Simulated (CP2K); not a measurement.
**Core excitations of sulfamide**

Where do the core excitations of sulfamide lie (O K edge), and which settings decide that?

Method: linear-response TDDFT with core-valence separation, all-electron GAPW, in CP2K 2026.2.

**1. Set-up**

Bond lengths: N1–S2 1.648 Å, S2–N3 1.661 Å, S2–O4 1.436 Å, S2–O5 1.435 Å, N1–H6 1.017 Å, N1–H7 1.015 Å, N3–H8 1.021 Å, N3–H9 1.022 Å. Angles: N1–S2–N3 96.4°, N1–S2–O4 108.6°, N1–S2–O5 109.6°, N3–S2–O4 106.1°, N3–S2–O5 107.2°, O4–S2–O5 125.1°, S2–N1–H6 112.2°, S2–N1–H7 113.6°, H6–N1–H7 116.4°, S2–N3–H8 108.9°, S2–N3–H9 108.4°, H8–N3–H9 110.1°.

**2. Geometry**

The start structure is a rough guess, built from the bonding pattern.

File run.inp:

```
&GLOBAL
  PROJECT mol
  RUN_TYPE GEO_OPT
  PRINT_LEVEL LOW
  PREFERRED_DIAG_LIBRARY SCALAPACK
&END GLOBAL
&MOTION
  &GEO_OPT
    OPTIMIZER BFGS
    MAX_ITER 60
    MAX_FORCE 6.0E-4
    MAX_DR 6.0E-3
    RMS_DR 3.0E-3
  &END GEO_OPT
&END MOTION
&FORCE_EVAL
  &DFT
    BASIS_SET_FILE_NAME BASIS_MOLOPT_UZH
    POTENTIAL_FILE_NAME POTENTIAL_UZH
    CHARGE 0
    &MGRID
      CUTOFF 320
      REL_CUTOFF 40
    &END MGRID
    &SCF
      EPS_SCF 1.0E-6
      MAX_SCF 60
    &END SCF
    &XC
      &XC_FUNCTIONAL PBE
      &END XC_FUNCTIONAL
    &END XC
  &END DFT
  &SUBSYS
    &CELL
      ABC 11 11 11
      PERIODIC XYZ
    &END CELL
    &TOPOLOGY
      &CENTER_COORDINATES
      &END CENTER_COORDINATES
    &END TOPOLOGY
    &COORD
      N    -1.373500    0.022500   -0.315800
      S     0.026100   -0.658600    0.224700
      N     1.010400    0.628300   -0.141600
      O    -0.021000   -0.727300    1.658600
      O     0.402200   -1.739700   -0.640800
      H    -1.366200    0.167400   -1.322000
      H    -1.690100    0.803600    0.249500
      H     1.077700    1.236900    0.675500
      H     1.934400    0.267000   -0.388000
    &END COORD
    &KIND N
      BASIS_SET TZV2P-MOLOPT-PBE-GTH-q5
      POTENTIAL GTH-PBE-q5
    &END KIND
    &KIND S
      BASIS_SET TZV2P-MOLOPT-PBE-GTH-q6
      POTENTIAL GTH-PBE-q6
    &END KIND
    &KIND O
      BASIS_SET TZV2P-MOLOPT-PBE-GTH-q6
      POTENTIAL GTH-PBE-q6
    &END KIND
    &KIND H
      BASIS_SET TZV2P-MOLOPT-PBE-GTH-q1
      POTENTIAL GTH-PBE-q1
    &END KIND
  &END SUBSYS
&END FORCE_EVAL
```

On the command line:

```bash
> OMP_NUM_THREADS=2 cp2k.psmp -i run.inp -o run.out
```

Numbers of over 12 decimals in the logs are rounded to 6 here.

The log of the run:

```text
 [... set-up and first SCF ...]
    16 DIIS/Diag.  0.21E-05    0.8     0.00000083       -64.5272279097 -2.09E-12
  *** SCF run converged in    16 steps ***
  Electronic density on regular grids:        -31.9999999896        0.0000000104
  Core density on regular grids:               31.9999999984       -0.0000000016
  Total charge density on r-space grids:        0.0000000088
  Total charge density g-space grids:           0.0000000088
  Overlap energy of the core charge distribution:               9.63816e-07
[...]
Total charge density on r-space grids:        0.0000001784
  Total charge density g-space grids:           0.0000001784
  Overlap energy of the core charge distribution:               8.42845e-07
  Self energy of the core charge distribution:               -162.576505
  Core Hamiltonian energy:                                     46.172168
  Hartree energy:                                              67.821187
  Exchange-correlation energy:                                -15.953016
  Total energy:                                               -64.536165
 ENERGY| Total FORCE_EVAL ( QS ) energy [hartree]            -64.536165
```

It took 4.6 min on 2 threads of Arm Neoverse V1, shared host; peak memory 0.76 GiB; 7.8 min of CPU time.

The optimisation converged. Bond lengths (Å): N1–S2 1.656, S2–N3 1.680, S2–O4 1.444, S2–O5 1.442, N–H 1.020.

**3. O K edge, PBEh(45%), aug-cc-pVDZ**

One atom of each bonding pattern is excited: O4 (bonded to S). In this conformer some atoms with the same bonds differ in their surroundings; their lines aren't computed.

File run.inp:

```
&GLOBAL
  PROJECT mol
  RUN_TYPE ENERGY
  PRINT_LEVEL LOW
  PREFERRED_DIAG_LIBRARY SCALAPACK
&END GLOBAL
&FORCE_EVAL
  &DFT
    BASIS_SET_FILE_NAME EMSL_BASIS_SETS
    POTENTIAL_FILE_NAME POTENTIAL
    AUTO_BASIS RI_XAS MEDIUM
    CHARGE 0
    &MGRID
      CUTOFF 300
      REL_CUTOFF 50
      NGRIDS 5
    &END MGRID
    &QS
      METHOD GAPW
    &END QS
    &POISSON
      PERIODIC NONE
      PSOLVER WAVELET
    &END POISSON
    &SCF
      SCF_GUESS ATOMIC
      EPS_SCF 1.0E-07
      MAX_SCF 60
    &END SCF
    &XC
      &XC_FUNCTIONAL
        &HYB_GGA_XC_PBEH
          _BETA 0.45
        &END HYB_GGA_XC_PBEH
      &END XC_FUNCTIONAL
      &HF
        FRACTION 0.45
        &MEMORY
          MAX_MEMORY 3600
        &END MEMORY
      &END HF
    &END XC
    &XAS_TDP
      &DONOR_STATES
        DEFINE_EXCITED BY_INDEX
        ATOM_LIST 4
        STATE_TYPES 1s
        N_SEARCH 9
        LOCALIZE
      &END DONOR_STATES
      TAMM_DANCOFF T
      N_EXCITED 30
      GRID O 150 200
      &KERNEL
        RI_REGION 3
        &XC_FUNCTIONAL
          &HYB_GGA_XC_PBEH
            _BETA 0.45
          &END HYB_GGA_XC_PBEH
        &END XC_FUNCTIONAL
        &EXACT_EXCHANGE
          FRACTION 0.45
        &END EXACT_EXCHANGE
      &END KERNEL
    &END XAS_TDP
    &LOCALIZE
    &END LOCALIZE
  &END DFT
  &SUBSYS
    &CELL
      ABC 12 12 12
      PERIODIC NONE
    &END CELL
    &TOPOLOGY
      &CENTER_COORDINATES
      &END CENTER_COORDINATES
    &END TOPOLOGY
    &COORD
      N    -1.462724   -0.032484   -0.261253
      S     0.020712   -0.574936    0.235650
      N     1.114603    0.638492   -0.155341
      O    -0.084329   -0.670565    1.672759
      O     0.370050   -1.681230   -0.620333
      H    -1.472862    0.216860   -1.250865
      H    -1.806131    0.724988    0.329546
      H     1.401697    1.152461    0.678977
      H     1.918985    0.226413   -0.629140
    &END COORD
    &KIND N
      BASIS_SET aug-cc-pVDZ
      POTENTIAL ALL
    &END KIND
    &KIND S
      BASIS_SET aug-cc-pVDZ
      POTENTIAL ALL
    &END KIND
    &KIND O
      BASIS_SET aug-cc-pVDZ
      POTENTIAL ALL
    &END KIND
    &KIND H
      BASIS_SET aug-cc-pVDZ
      POTENTIAL ALL
    &END KIND
  &END SUBSYS
&END FORCE_EVAL
```

The log of the run:

```text
[banner, memory and clock lines left out]
 [... set-up lines ...]
 [... banner ...]
 TOTAL NUMBERS AND MAXIMUM NUMBERS
  Total number of            - Atomic kinds:                                   4
                             - Atoms:                                          9
                             - Shell sets:                                    60
                             - Shells:                                        67
                             - Primitive Cartesian functions:                120
                             - Cartesian basis functions:                    165
                             - Spherical basis functions:                    155
  Maximum angular momentum of the orbital basis functions:                     2
 SCF PARAMETERS         Density guess:                                    ATOMIC
                        max_scf:                                              60
                        max_scf_history:                                       0
                        max_diis:                                              4
                        eps_scf:                                        1.00E-07
                        eps_scf_history:                                0.00E+00
                        eps_diis:                                       1.00E-01
                        eps_eigval:                                     1.00E-05
                        level_shift [a.u.]:                             0.000000
                        Mixing method:                           DIRECT_P_MIXING
                        No outer SCF
 Extrapolation method: initial_guess
 Number of electrons:                                                         50
 Number of occupied orbitals:                                                 25
 Number of molecular orbitals:                                                25
 Number of orbital functions:                                                155
 Number of independent orbital functions:                                    155
 SCF WAVEFUNCTION OPTIMIZATION
  Step     Update method      Time    Convergence         Total energy    Change
     1 P_Mix/Diag. 0.40E+00   12.0     0.47287079      -661.7927719282 -6.62E+02
     2 P_Mix/Diag. 0.40E+00    2.2     0.22853148      -660.9753838951  8.17E-01
     3 P_Mix/Diag. 0.40E+00    2.2     0.14309101      -660.5796726888  3.96E-01
     4 P_Mix/Diag. 0.40E+00    2.2     0.08819080      -660.3810105128  1.99E-01
     5 DIIS/Diag.  0.62E-02    2.2     0.06791260      -660.2762512322  1.05E-01
     6 DIIS/Diag.  0.19E-02    2.2     0.00082066      -660.1404417858  1.36E-01
     7 DIIS/Diag.  0.28E-02    2.1     0.00280726      -660.1404301033  1.17E-05
     8 DIIS/Diag.  0.61E-03    2.2     0.00024237      -660.1404539648 -2.39E-05
     9 DIIS/Diag.  0.16E-03    2.2     0.00006767      -660.1404542446 -2.80E-07
    10 DIIS/Diag.  0.51E-04    2.1     0.00002078      -660.1404542786 -3.40E-08
    11 DIIS/Diag.  0.26E-04    2.2     0.00000978      -660.1404542798 -1.21E-09
    12 DIIS/Diag.  0.11E-04    2.1     0.00000316      -660.1404542801 -2.61E-10
    13 DIIS/Diag.  0.20E-05    2.1     0.00000096      -660.1404542802 -6.49E-11
    14 DIIS/Diag.  0.15E-05    2.1     0.00000056      -660.1404542802 -4.66E-12
    15 DIIS/Diag.  0.52E-06    2.1     0.00000022      -660.1404542802 -1.71E-12
    16 DIIS/Diag.  0.34E-06    2.1     0.00000015      -660.1404542802  4.55E-13
    17 DIIS/Diag.  0.19E-06    2.1     0.00000006      -660.1404542802 -1.36E-12
  *** SCF run converged in    17 steps ***
  Electronic density on regular grids:        -35.6351277996       14.3648722004
  Core density on regular grids:               50.0000000000       -0.0000000000
  Hard and soft densities (Lebedev):         -147.8333602488     -133.4684883383
  Total Rho_soft + Rho1_hard - Rho1_soft      -49.9999997101
  Total charge density (r-space):               0.0000002899
  Total Rho_soft + Rho0_soft (g-space):         0.0000003938
  Overlap energy of the core charge distribution:               2.74756e-06
  Self energy of the core charge distribution:               -419.004782
  Core Hamiltonian energy:                                   -253.616557
  Hartree energy:                                             122.775501
  Exchange-correlation energy:                                -11.287824
  Hartree-Fock Exchange energy:                               -25.306382
  GAPW| Exc from hard and soft atomic rho1:                   -21.358358
  GAPW| local Eh = 1 center integrals:                        -52.342055
  Total energy:                                              -660.140454
  !===========================================================================!
  !                              XAS TDP                                      !
  !    Starting TDDFPT driven X-rays absorption spectroscopy calculations     !
  !===========================================================================!
  # Create and initialize the XAS_TDP environment
 LOCALIZE| The spread relative to a set of orbitals is computed
 LOCALIZE| Orbitals to be localized: Those with index between          1 and        9
 LOCALIZE| Spread defined by the Berry phase operator
 LOCALIZE| Optimal unitary transformation generated by Jacobi algorithm
  XAS_TDP| Reference calculation: Restricted Closed-Shell Kohn-Sham
  XAS_TDP| Tamm-Dancoff Approximation (TDA): On
  XAS_TDP| Transition Dipole Representation: VELOCITY
  XAS_TDP| EPS_PGF_XAS: 1.0E-05 (= EPS_PGF_ORB)
  XAS_TDP| EPS_FILTER: 1.0E-10
  XAS_TDP| Radial Grid(s) Info: Kind,  na,  nr
                                   O, 150, 200
  XAS_TDP| RI Region's Radius:  3.00 Ang
  XAS_TDP| XC Kernel Functional(s) used for the kernel:
 [... set-up lines ...]
  XAS_TDP| Exact Exchange Kernel: Yes
  EXACT_EXCHANGE| Scale: 0.450
  EXACT_EXCHANGE| Potential : Coulomb
  EXACT_EXCHANGE| EPS_SCREENING: 1.0E-08
  XAS_TDP| Overlap matrix occupation:  1.00
  # Localizing core orbitals for better identification
    Spread Functional     sum_in -w_i ln(|z_in|^2)    sum_in w_i(1-|z_in|^2)
                          sum_in w_i(1-|z_in|^2)/n
    Initial Spread (Berry) :                 1.2697939380        1.2658617625
                                             0.1406513069
    Localization by iterative Jacobi rotation
    Localization  for spin   1 converged in   1729 iterations
    Spread Functional     sum_in -w_i ln(|z_in|^2)    sum_in w_i(1-|z_in|^2)
                          sum_in w_i(1-|z_in|^2)/n
    Total Spread (Berry) :                   1.0539111255        1.0516878375
                                             0.1168542042
  # Diagonalize localized MOs wrt the KS matrix in the subspace of each excited
    atom for better donor state identification.
  # Assign the relevant subset of the    9  lowest energy MOs to excited atoms
                    Associated    Associated        Distance to   MO spread (Ang^2)
  Spin  MO index    atom index     atom kind    MO center (Ang)   -w_i ln(|z_ij|^2)
     1         2             4             O          1.339E-04           1.498E-02
  # Integrating the xc kernel on the atomic grids ...
      Excited atom, natoms in RI_REGION:
                 4                    7
  # Computing the RI 3-center Coulomb integrals ...
  # Computing the RI 3-center Exchange integrals for batch    1(/   1) of 1 atoms of kind: O
  # Start of calculations for donor state of type 1s for atom   4 of kind O
    The following localized MO(s) have been associated with the donor state(s)
    based on the overlap with the components of a minimal STO basis:
                                             Spin   MO index     overlap(sum)
                                                1          2          0.99662
    The next best overlap for spin 1 is 0.00000 for MO with index    1
    Mulliken population analysis retricted to the associated MO(s) yields:
                                                  Spin  MO index     charge
                                                     1         2      0.997
    Calculations done:
    First singlet XAS excitation energy (eV):                530.541558
  !===========================================================================!
  !     End of TDDFPT driven X-rays absorption spectroscopy calculations      !
  !===========================================================================!
 ENERGY| Total FORCE_EVAL ( QS ) energy [hartree]           -660.140454
```

Run time: 53 s. Hardware: 2 threads; peak memory 1.5 GiB.

155 basis functions. The leading line of an atom is its first one with 35 % of the strongest within 2.5 eV of its lowest line over the strength cut. The first lines with a strength over 0.0015, states within 0.01 eV together:

```csv
atom,energy (eV),states,"strength, one atom"
O4 (bonded to S),530.54,1,0.0213
,531.44,1,0.0224
,531.59,1,0.0178
,531.62,1,0.0150
,532.42,1,0.0037
,532.62,1,0.0043
,532.87,1,0.0023
```

On this uncorrected scale the thresholds (GW2X ionisation energy less its shift, from the run below) lie at O4 533.1 eV; lines above them are discretised continuum.

Broadened with Gaussians of full width 0.5 eV, alike atoms added (oscillator strength per eV; rows of zeros left out):

```csv
E (eV),sum
530.00,0.002
530.25,0.016
530.50,0.039
530.75,0.025
531.00,0.010
531.25,0.044
531.50,0.095
531.75,0.063
532.00,0.013
532.25,0.007
532.50,0.015
532.75,0.014
533.00,0.013
533.25,0.009
533.50,0.005
533.75,0.004
534.00,0.003
534.25,0.003
534.50,0.003
534.75,0.002
535.00,0.002
535.25,0.002
535.50,0.002
535.75,0.004
536.00,0.008
536.25,0.013
536.50,0.014
536.75,0.012
537.00,0.007
537.25,0.003
537.50,0.003
537.75,0.004
538.00,0.002
538.25,0.001
538.50,0.003
538.75,0.008
539.00,0.006
539.25,0.002
```

**4. GW2X correction, O K edge**

Changed: GW2X switched on. The orbitals of the earlier run with this functional and basis are copied in, so most of the SCF is skipped.

Changes to run.inp since step 3:

```diff
@@ -25,3 +25,3 @@
     &SCF
-      SCF_GUESS ATOMIC
+      SCF_GUESS RESTART
       EPS_SCF 1.0E-07
@@ -64,2 +64,4 @@
       &END KERNEL
+      &GW2X
+      &END GW2X
     &END XAS_TDP
```

The log of the run:

```text
 [... SCF ...]
 Total energy:                                              -660.140454
 [...]
  # Start of calculations for donor state of type 1s for atom   4 of kind O
    The following localized MO(s) have been associated with the donor state(s)
    based on the overlap with the components of a minimal STO basis:
                                             Spin   MO index     overlap(sum)
                                                1          2          0.99662
    The next best overlap for spin 1 is 0.00000 for MO with index    1
    Mulliken population analysis retricted to the associated MO(s) yields:
                                                  Spin  MO index     charge
                                                     1         2      0.997
    - GW2X correction for donor MO with spin  1 and MO index    2:
                             iteration                convergence (eV)
                                     1                       17.024941
                                     2                        4.741591
                                     3                        0.130287
                                     4                        0.000081
      Final GW2X shift for this donor MO (eV):   4.631793
    Calculations done:
    First singlet XAS excitation energy (eV):                535.173345
    Ionization potentials for XPS (GW2X):                    537.759188
  !===========================================================================!
  !     End of TDDFPT driven X-rays absorption spectroscopy calculations      !
  !===========================================================================!
 ENERGY| Total FORCE_EVAL ( QS ) energy [hartree]           -658.424295
```

It took 20 s on 2 threads; peak memory 1.5 GiB.

The closing ENERGY line (-658.424 Ha) differs from the SCF total energy (-660.140 Ha); it is printed after the GW2X step and isn't used here.

Against PBEh(45%) in aug-cc-pVDZ, the leading line moves by +4.63 eV, to 535.17 eV.

```csv
atom,GW2X shift (eV),core ionisation energy (eV),leading line (eV),term value (eV)
O4,4.63,537.76,535.17,2.59
```

(Continued in part 2 of 2.)

[Banner, clock and machine lines of the logs are left out without a mark of their own.]

[Logs are printed without paths, hosts, clocks, repeated set-up lines and the standing remarks that a program may print on its own settings, such as how far it seeks lower states.]

[Hosts, paths, dates, database ids (printed as entryN), source tags and the programs' standing remarks are cut or masked in the printed files.]
